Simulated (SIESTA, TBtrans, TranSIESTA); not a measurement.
**Green-function transport: 1 layer of Cu in Pt(100), on the host's in-plane sites, first of a series**

How does the conductance change along a series of junctions, the first being 1 layer of Cu in Pt(100), on the host's in-plane sites? The current runs along the third cell vector; the first and last atoms are layers of the leads.

Program: SIESTA 5.4.2, TranSIESTA 5.4.2 and TBtrans 5.4.2. Level of theory: LDA, numerical atomic orbitals (SZP), PseudoDojo norm-conserving files converted to PSML; Green functions with half-infinite leads, in the first sound run; inputs show where later runs differ. Results are calculated unless marked as measured.

Most raw output is cut from this account.

### 1. Set-up

The cell holds 14 atoms: 13 Pt and 1 Cu. Cell: a = 2.807 Å, b = 2.807 Å, c = 27.335 Å, α = 90.0°, β = 90.0°, γ = 90.0°. Regions: left electrode layer, 4 atoms (4 Pt); scattering region, 6 atoms (5 Pt and 1 Cu); right electrode layer, 4 atoms (4 Pt). The structure's axis is c.

As a file:

```cif
data_structure
_symmetry_space_group_name_H-M 'P 1'
_symmetry_Int_Tables_number 1
_cell_length_a 2.8072
_cell_length_b 2.8072
_cell_length_c 27.3350
_cell_angle_alpha 90.000
_cell_angle_beta 90.000
_cell_angle_gamma 90.000
_cell_volume 215.41
loop_
_atom_site_label
_atom_site_type_symbol
_atom_site_fract_x
_atom_site_fract_y
_atom_site_fract_z
_atom_site_occupancy
Pt1 Pt 0.00000 0.00000 0.03631 1
Pt2 Pt 0.50000 0.50000 0.10893 1
Pt3 Pt 0.00000 0.00000 0.18154 1
Pt4 Pt 0.50000 0.50000 0.25416 1
Pt5 Pt 0.00000 0.00000 0.32678 1
Pt6 Pt 0.50000 0.50000 0.39940 1
Cu7 Cu 0.00000 0.00000 0.46369 1
Pt8 Pt 0.50000 0.50000 0.52799 1
Pt9 Pt 0.00000 0.00000 0.60060 1
Pt10 Pt 0.50000 0.50000 0.67322 1
Pt11 Pt 0.00000 0.00000 0.74584 1
Pt12 Pt 0.50000 0.50000 0.81846 1
Pt13 Pt 0.00000 0.00000 0.89107 1
Pt14 Pt 0.50000 0.50000 0.96369 1
```

### 2. The electrode

The half-infinite leads enter through self-energies, which come from the Hamiltonian of one bulk principal layer. This run also gives the lead's Fermi level, to which the junction is matched.

Contents of ELEC.fdf:

```
SystemLabel ELEC
NumberOfAtoms 4
NumberOfSpecies 2
%block ChemicalSpeciesLabel
  1 78 Pt
  2 29 Cu
%endblock ChemicalSpeciesLabel
LatticeConstant 1.0 Ang
%block LatticeVectors
  2.807214 0.000000 0.000000
  0.000000 2.807214 0.000000
  0.000000 0.000000 7.940000
%endblock LatticeVectors
AtomicCoordinatesFormat Ang
%block AtomicCoordinatesAndAtomicSpecies
  0.000000 0.000000 0.992500 1
  1.403607 1.403607 2.977500 1
  0.000000 0.000000 4.962500 1
  1.403607 1.403607 6.947500 1
%endblock AtomicCoordinatesAndAtomicSpecies
XC.Functional LDA
XC.Authors PW92
PAO.BasisSize SZP
PAO.EnergyShift 0.01 Ry
PAO.SplitNorm 0.15
Mesh.Cutoff 300 Ry
ElectronicTemperature 300 K
Spin non-polarized
MaxSCFIterations 200
SCF.MustConverge true
SCF.DM.Tolerance 0.0001
SCF.H.Tolerance 0.001 eV
SCF.Mixer.Method Pulay
SCF.Mixer.Weight 0.05
SCF.Mixer.History 10
WriteMullikenPop 1
%block kgrid.MonkhorstPack
  10 0 0 0.0
  0 10 0 0.0
  0 0 12 0.0
%endblock kgrid.MonkhorstPack
Diag.ParallelOverK true
TS.HS.Save true
TS.DE.Save true
```

The run is started by

```
$ OMP_NUM_THREADS=1 mpirun -n 4 siesta ELEC.fdf > s0.lead.out
```

Elapsed: 9.5 s, on 4 MPI ranks of Arm Neoverse V1, shared host; peak memory 0.66 GiB.

This step gave:

* free energy: -14219.3598 eV
* Fermi energy: -2.511 eV
* orbitals: 52
* largest coupling past the next principal layer: 0 eV

SIESTA lists orbital radii in bohr. The longest on the lead's atoms, 6.32 bohr, is 3.34 Å, so two such orbitals overlap up to 6.69 Å; the nearest atoms of layers two apart are 10.12 Å apart. The projectors of the pseudopotentials let the Hamiltonian reach a little farther than the overlap.

A principal layer may touch only the next one. The stored Hamiltonian has no element past the next layer.

### 3. The junction at zero bias, 14 atoms, case layers 1

This step: LDA, numerical atomic orbitals (SZP), PseudoDojo norm-conserving files converted to PSML; open system by non-equilibrium Green functions (TranSIESTA 5.4.2).

The scattering region is made self-consistent with the leads attached; the density comes from a contour in the complex plane, and the charge is free to flow in or out.

Contents of DEV.fdf:

```
SystemLabel DEV
NumberOfAtoms 14
NumberOfSpecies 2
%block ChemicalSpeciesLabel
  1 78 Pt
  2 29 Cu
%endblock ChemicalSpeciesLabel
LatticeConstant 1.0 Ang
%block LatticeVectors
  2.807214 0.000000 0.000000
  0.000000 2.807214 0.000000
  0.000000 0.000000 27.335006
%endblock LatticeVectors
AtomicCoordinatesFormat Ang
%block AtomicCoordinatesAndAtomicSpecies
  0.000000 0.000000 0.992500 1
  1.403607 1.403607 2.977500 1
  0.000000 0.000000 4.962500 1
  1.403607 1.403607 6.947500 1
  0.000000 0.000000 8.932500 1
  1.403607 1.403607 10.917500 1
  0.000000 0.000000 12.675003 2
  1.403607 1.403607 14.432506 1
  0.000000 0.000000 16.417506 1
  1.403607 1.403607 18.402506 1
  0.000000 0.000000 20.387506 1
  1.403607 1.403607 22.372506 1
  0.000000 0.000000 24.357506 1
  1.403607 1.403607 26.342506 1
%endblock AtomicCoordinatesAndAtomicSpecies
XC.Functional LDA
XC.Authors PW92
PAO.BasisSize SZP
PAO.EnergyShift 0.01 Ry
PAO.SplitNorm 0.15
Mesh.Cutoff 300 Ry
ElectronicTemperature 300 K
Spin non-polarized
MaxSCFIterations 200
SCF.MustConverge true
SCF.DM.Tolerance 0.002
SCF.H.Tolerance 0.03 eV
TS.SCF.DM.Tolerance 0.0001
TS.SCF.H.Tolerance 2.205e-04 Ry
SCF.Mixer.Method Pulay
SCF.Mixer.Weight 0.05
SCF.Mixer.History 10
WriteMullikenPop 1
%block kgrid.MonkhorstPack
  10 0 0 0.0
  0 10 0 0.0
  0 0 2 0.0
%endblock kgrid.MonkhorstPack
%block TS.Elecs
  Left
  Right
%endblock TS.Elecs
%block TS.Elec.Left
  HS ELEC.TSHS
  DM-init bulk
  chemical-potential Left
  semi-inf-direction -A3
  electrode-position 1
  bulk true
  Eta 0.0001 eV
  Out-of-core true
  tbt.Out-of-core false
%endblock TS.Elec.Left
%block TS.Elec.Right
  HS ELEC.TSHS
  DM-init bulk
  chemical-potential Right
  semi-inf-direction +A3
  electrode-position end -1
  bulk true
  Eta 0.0001 eV
  Out-of-core true
  tbt.Out-of-core false
%endblock TS.Elec.Right
%block TS.ChemPots
  Left
  Right
%endblock TS.ChemPots
%block TS.ChemPot.Left
  mu V/2
  contour.eq
    begin
      C-Left
      T-Left
    end
%endblock TS.ChemPot.Left
%block TS.Contour.C-Left
  part circle
  from -130.0 eV + V/2 to -10 kT + V/2
  points 40
  method g-legendre
%endblock TS.Contour.C-Left
%block TS.Contour.T-Left
  part tail
  from prev to inf
  points 10
  method g-fermi
%endblock TS.Contour.T-Left
%block TS.ChemPot.Right
  mu -V/2
  contour.eq
    begin
      C-Right
      T-Right
    end
%endblock TS.ChemPot.Right
%block TS.Contour.C-Right
  part circle
  from -130.0 eV - V/2 to -10 kT - V/2
  points 40
  method g-legendre
%endblock TS.Contour.C-Right
%block TS.Contour.T-Right
  part tail
  from prev to inf
  points 10
  method g-fermi
%endblock TS.Contour.T-Right
TS.Elecs.Neglect.Principal true
TS.Contours.Eq.Pole 2.5 eV
%block TS.Contours.nEq
  neq
%endblock TS.Contours.nEq
%block TS.Contour.nEq.neq
  part line
  from -|V|/2 - 5 kT to |V|/2 + 5 kT
  delta 0.02 eV
  method mid-rule
%endblock TS.Contour.nEq.neq
Diag.ParallelOverK true
SaveElectrostaticPotential true
DM.UseSaveDM true
SolutionMethod transiesta
TS.Voltage 0 eV
TS.SCF.dQ.Converge false
TS.Contours.nEq.Eta 0.005 eV
```

The run is started by

```
$ OMP_NUM_THREADS=1 mpirun -n 4 siesta DEV.fdf > s0.scf0.out
```

It took 2.2 min on 4 MPI ranks; peak memory 0.78 GiB.

Numbers from this step:

- orbitals: 182
- excess charge of the open region: -2.46e-4 e

The open region is not held to a fixed charge; it ends 2.5e-4 electron under neutrality, which is small.

### 4. T(E) at 0 V, 14 atoms, case layers 1

This step: LDA, numerical atomic orbitals (SZP), PseudoDojo norm-conserving files converted to PSML; open system by non-equilibrium Green functions (TBtrans 5.4.2).

With the Hamiltonian fixed, the transmission follows on an energy grid along the real axis; no further self-consistency is needed.

Contents of TBT.fdf:

```
TS.Voltage 0 eV
%block TBT.k
  18 0 0 0.0
  0 18 0 0.0
  0 0 1 0.0
%endblock TBT.k
%block TBT.Contour.line
  from -1.02 eV to 1.02 eV
  delta 0.04 eV
  method mid-rule
%endblock TBT.Contour.line
TBT.T.Bulk true
TBT.DOS.Gf true
TBT.T.Eig 0
TBT.Elecs.Eta 0.0001 eV
%include DEV.fdf
```

The run is started by

```
$ OMP_NUM_THREADS=1 mpirun -n 4 tbtrans TBT.fdf > s0.tbt0.out
```

It took 41 s on 4 MPI ranks; peak memory 0.17 GiB.

Numbers from this step:

* transmission at the Fermi level: 1.089
* open channels of the lead: 2.059
* conductance: 1.103 G₀
* conductance per area: 1.08e15 S/m²
* thermopower: 10.14 μV/K

One spin. Transmission against energy, zero at the Fermi level:

```
energy (eV)  transmission
     -1.000          1.25
     -0.920          1.34
     -0.880          1.33
     -0.800          1.24
     -0.720          1.25
     -0.640          1.28
     -0.600          1.27
     -0.520          1.31
     -0.440          1.38
     -0.360          1.33
     -0.320          1.34
     -0.240          1.38
     -0.160          1.34
     -0.120          1.26
     -0.040          1.19
      0.000          1.09
      0.040          1.05
      0.120         0.898
      0.160         0.849
      0.240         0.787
      0.320         0.757
      0.360         0.760
      0.440         0.730
      0.520         0.729
      0.600         0.727
      0.640         0.727
      0.720         0.725
      0.800         0.749
      0.880         0.762
      0.920         0.767
      1.000         0.848
```

At the mean Fermi level; k in fractions of b1, b2. Transmission by k, the first 40 of 164 rows:

```
      k1       k2    weight        t
 -0.4444        0  0.006173    1.537
 -0.3889        0  0.006173    1.582
 -0.3333        0  0.006173    1.605
 -0.2778        0  0.006173    1.567
 -0.2222        0  0.006173    1.419
 -0.1667        0  0.006173    1.137
 -0.1111        0  0.006173    1.566
-0.05556        0  0.006173    1.432
       0        0  0.003086     2.26
     0.5        0  0.003086    0.503
 -0.4444  0.05556  0.006173  1.79e-6
 -0.3889  0.05556  0.006173    1.042
 -0.3333  0.05556  0.006173   0.9996
 -0.2778  0.05556  0.006173    1.352
 -0.2222  0.05556  0.006173    1.024
 -0.1667  0.05556  0.006173    1.183
 -0.1111  0.05556  0.006173    1.443
-0.05556  0.05556  0.006173    1.481
       0  0.05556  0.006173    1.432
 0.05556  0.05556  0.006173    1.481
  0.1111  0.05556  0.006173    1.443
  0.1667  0.05556  0.006173    1.183
  0.2222  0.05556  0.006173    1.024
  0.2778  0.05556  0.006173    1.352
  0.3333  0.05556  0.006173   0.9996
  0.3889  0.05556  0.006173    1.042
  0.4444  0.05556  0.006173  1.79e-6
     0.5  0.05556  0.006173    1.171
 -0.4444   0.1111  0.006173   0.6682
 -0.3889   0.1111  0.006173    1.033
 -0.3333   0.1111  0.006173   0.9991
 -0.2778   0.1111  0.006173   0.9986
 -0.2222   0.1111  0.006173    1.274
 -0.1667   0.1111  0.006173    1.429
 -0.1111   0.1111  0.006173    1.506
-0.05556   0.1111  0.006173    1.443
       0   0.1111  0.006173    1.566
 0.05556   0.1111  0.006173    1.443
  0.1111   0.1111  0.006173    1.506
  0.1667   0.1111  0.006173    1.429
```

Mulliken DOS an atom, one spin over height of the atomic layer and energy from the Fermi level.

Ten even steps from '0' (0.06 states/eV) to '9' (1.37 states/eV), each cell a mean:
```
110111
110111
000000
000000
000000
000000
210100
110111
310133
530346
851579
861689
962689
752676
784865
562654
553555
553544
353533
342433
474744
575755
```
Columns: height of the atomic layer (Å) from 8.93 to 18.4 (not evenly spaced); rows upwards: energy from the Fermi level (eV) from -1 to 1.

One spin. The open channels of the lead by energy, zero at the Fermi level:

energy (eV), open channels of the lead and a bar from the least value:
```
   -1.000       2.10 #######################
   -0.960       2.12 ########################
   -0.880       2.10 #######################
   -0.840       2.00 ######################
   -0.800       1.89 ####################
   -0.720       1.91 ####################
   -0.680       1.91 ####################
   -0.640       1.97 #####################
   -0.560       2.15 ########################
   -0.520       2.15 ########################
   -0.440       2.34 ############################
   -0.400       2.27 ##########################
   -0.360       2.28 ###########################
   -0.280       2.36 ############################
   -0.240       2.46 ##############################
   -0.200       2.48 ##############################
   -0.120       2.38 ############################
   -0.080       2.31 ###########################
   -0.040       2.33 ###########################
    0.000       2.06 #######################
    0.040       2.03 ######################
    0.080       1.90 ####################
    0.120       1.66 ###############
    0.200       1.35 ##########
    0.240       1.13 ######
    0.280       1.04 #####
    0.360       1.10 ######
    0.400       0.89 ##
    0.440       0.78 
    0.520       0.78 
    0.560       0.78 
    0.640       0.78 
    0.680       0.78 
    0.720       0.78 
    0.800       0.83 #
    0.840       0.83 #
    0.880       0.85 #
    0.960       0.93 ###
    1.000       0.98 ###
```

One spin; device region. The density of states, device by energy, zero at the Fermi level; read off at these points:

energy (eV), density of states, device (states/eV) and a bar:
```
   -1.000       5.86 #####################
   -0.920       5.94 #####################
   -0.800       3.30 ##########
   -0.720       3.33 ###########
   -0.600       3.65 ############
   -0.560       5.95 #####################
   -0.520       3.71 ############
   -0.440       4.14 ##############
   -0.360       8.28 ##############################
   -0.320       4.09 ##############
   -0.240       5.05 #################
   -0.160       6.11 #####################
   -0.040       5.85 #####################
    0.000       5.48 ###################
    0.040       5.39 ###################
    0.160       3.21 ##########
    0.240       2.15 ######
    0.320       1.27 ###
    0.440       1.18 ##
    0.520       0.63 
    0.600       0.76 #
    0.720       0.62 
    0.800       0.81 #
    0.920       2.96 #########
    1.000       1.06 ##
```

The conductance is 1.10 G0. By hand: With G0 = 2e²/h = 77.48 µS, G = 1.10 × 77.48 µS = 85.5 µS, a resistance of 11.7 kΩ a cell. Mott's formula S = −(π²k²T/3e) d ln T/dE has the factor 7.33 µV/K × eV at 300 K; T(−0.05 eV) = 1.195 and T(+0.05 eV) = 1.033 give a slope of -1.45 per eV and S ≈ 10.7 µV/K, against 10.1 from the full integral. Per area that is a resistance of 9.2e-4 Ω µm², or 0.442 fΩ m² once the contact resistance of the lead's 2.118 channels (thermal mean) is taken off.

### 5. Self-consistent junction, 0 V, 14 atoms, case layers 2

This step: LDA, numerical atomic orbitals (SZP), PseudoDojo norm-conserving files converted to PSML; open system by non-equilibrium Green functions (TranSIESTA 5.4.2).

System of this step: 2 layers of Cu in Pt(100), on the host's in-plane sites. The cell holds 14 atoms: 12 Pt and 2 Cu. Its edges and angles: a = 2.807 Å, b = 2.807 Å, c = 26.880 Å, α = 90.0°, β = 90.0°, γ = 90.0°. Regions: left electrode layer, 4 atoms (4 Pt); scattering region, 6 atoms (4 Pt and 2 Cu); right electrode layer, 4 atoms (4 Pt). The structure's axis is c.

Changed here: layers 2.

DEV.fdf, as its differences from that of step 3:

```diff
@@ -11,3 +11,3 @@
   0.000000 2.807214 0.000000
-  0.000000 0.000000 27.335006
+  0.000000 0.000000 26.880012
 %endblock LatticeVectors
@@ -22,9 +22,9 @@
   0.000000 0.000000 12.675003 2
-  1.403607 1.403607 14.432506 1
-  0.000000 0.000000 16.417506 1
-  1.403607 1.403607 18.402506 1
-  0.000000 0.000000 20.387506 1
-  1.403607 1.403607 22.372506 1
-  0.000000 0.000000 24.357506 1
-  1.403607 1.403607 26.342506 1
+  1.403607 1.403607 14.205009 2
+  0.000000 0.000000 15.962512 1
+  1.403607 1.403607 17.947512 1
+  0.000000 0.000000 19.932512 1
+  1.403607 1.403607 21.917512 1
+  0.000000 0.000000 23.902512 1
+  1.403607 1.403607 25.887512 1
 %endblock AtomicCoordinatesAndAtomicSpecies
```

The run is started by

```
$ OMP_NUM_THREADS=1 mpirun -n 4 siesta DEV.fdf > s1.scf0.out
```

Run time: 1.7 min. Hardware: 4 MPI ranks; peak memory 0.78 GiB.

The open region is not held to a fixed charge; it ends 1.2e-4 electron under neutrality, which is small.

### 6. Transmission at zero bias, 14 atoms, case layers 2

This step: LDA, numerical atomic orbitals (SZP), PseudoDojo norm-conserving files converted to PSML; open system by non-equilibrium Green functions (TBtrans 5.4.2).

TBT.fdf is that of step 4.

The run is started by

```
$ OMP_NUM_THREADS=1 mpirun -n 4 tbtrans TBT.fdf > s1.tbt0.out
```

Wall time 41 s (4 MPI ranks); peak memory 0.18 GiB.

One spin. Transmission against energy, zero at the Fermi level:

```
energy (eV)  transmission
     -1.000         0.872
     -0.920         0.897
     -0.880         0.893
     -0.800         0.841
     -0.720         0.846
     -0.640         0.780
     -0.600         0.779
     -0.520         0.746
     -0.440         0.826
     -0.360         0.835
     -0.320         0.833
     -0.240         0.790
     -0.160         0.786
     -0.120         0.707
     -0.040         0.698
      0.000         0.699
      0.040         0.704
      0.080         0.716
      0.120         0.689
      0.160         0.682
      0.240         0.676
      0.320         0.675
      0.360         0.698
      0.440         0.695
      0.520         0.696
      0.600         0.697
      0.640         0.698
      0.720         0.700
      0.800         0.725
      0.880         0.732
      0.920         0.735
      1.000         0.813
```

The conductance is 0.700 G0, 0.63 times that of the case layers 1. Per area that is a resistance of 0.00145 Ω µm², or 0.972 fΩ m² once the contact resistance of the lead's 2.118 channels (thermal mean) is taken off.

### 7. The junction at zero bias, 16 atoms, case layers 3

This step: LDA, numerical atomic orbitals (SZP), PseudoDojo norm-conserving files converted to PSML; open system by non-equilibrium Green functions (TranSIESTA 5.4.2).

System of this step: 3 layers of Cu in Pt(100), on the host's in-plane sites. The cell holds 16 atoms: 13 Pt and 3 Cu. Its edges and angles: a = 2.807 Å, b = 2.807 Å, c = 30.395 Å, α = 90.0°, β = 90.0°, γ = 90.0°. Regions: left electrode layer, 4 atoms (4 Pt); scattering region, 8 atoms (5 Pt and 3 Cu); right electrode layer, 4 atoms (4 Pt). The structure's axis is c.

Changed here: layers 3.

DEV.fdf, as its differences from that of step 5:

```diff
@@ -1,3 +1,3 @@
 SystemLabel DEV
-NumberOfAtoms 14
+NumberOfAtoms 16
 NumberOfSpecies 2
@@ -11,3 +11,3 @@
   0.000000 2.807214 0.000000
-  0.000000 0.000000 26.880012
+  0.000000 0.000000 30.395018
 %endblock LatticeVectors
@@ -23,8 +23,10 @@
   1.403607 1.403607 14.205009 2
-  0.000000 0.000000 15.962512 1
-  1.403607 1.403607 17.947512 1
-  0.000000 0.000000 19.932512 1
-  1.403607 1.403607 21.917512 1
-  0.000000 0.000000 23.902512 1
-  1.403607 1.403607 25.887512 1
+  0.000000 0.000000 15.735015 2
+  1.403607 1.403607 17.492518 1
+  0.000000 0.000000 19.477518 1
+  1.403607 1.403607 21.462518 1
+  0.000000 0.000000 23.447518 1
+  1.403607 1.403607 25.432518 1
+  0.000000 0.000000 27.417518 1
+  1.403607 1.403607 29.402518 1
 %endblock AtomicCoordinatesAndAtomicSpecies
```

The run is started by

```
$ OMP_NUM_THREADS=1 mpirun -n 4 siesta DEV.fdf > s2.scf0.out
```

It took 2 min on 4 MPI ranks; peak memory 0.8 GiB.

The open region is not held to a fixed charge; it ends 1.4e-4 electron under neutrality, which is small.

### 8. Transmission at zero bias, 16 atoms, case layers 3

This step: LDA, numerical atomic orbitals (SZP), PseudoDojo norm-conserving files converted to PSML; open system by non-equilibrium Green functions (TBtrans 5.4.2).

TBT.fdf is that of step 6.

The run is started by

```
$ OMP_NUM_THREADS=1 mpirun -n 4 tbtrans TBT.fdf > s2.tbt0.out
```

Wall time 42 s (4 MPI ranks); peak memory 0.18 GiB.

One spin. Transmission against energy, zero at the Fermi level:

```
energy (eV)  transmission
     -1.000         0.697
     -0.960         0.719
     -0.880         0.742
     -0.840         0.722
     -0.800         0.722
     -0.720         0.711
     -0.680         0.699
     -0.640         0.719
     -0.560         0.744
     -0.520         0.753
     -0.440         0.845
     -0.400         0.855
     -0.360         0.869
     -0.280         0.805
     -0.240         0.813
     -0.200         0.776
     -0.120         0.731
     -0.080         0.717
     -0.040         0.680
      0.000         0.702
      0.040         0.699
      0.080         0.695
      0.120         0.671
      0.200         0.663
      0.240         0.660
      0.280         0.661
      0.360         0.683
      0.400         0.674
      0.440         0.670
      0.520         0.665
      0.560         0.664
      0.640         0.661
      0.680         0.660
      0.720         0.659
      0.800         0.701
      0.840         0.692
      0.880         0.686
      0.960         0.695
      1.000         0.759
```

The conductance is 0.697 G0, 0.63 times that of the case layers 1. Per area that is a resistance of 0.00146 Ω µm², or 0.979 fΩ m² once the contact resistance of the lead's 2.118 channels (thermal mean) is taken off.

[end of part 1 of 2]

[Logs are printed without paths, hosts, clocks, repeated set-up lines and the standing remarks that a program may print on its own settings, such as how far it seeks lower states.]

[Hosts, paths, dates, database ids (printed as entryN), source tags and the programs' standing remarks are cut or masked in the printed files.]
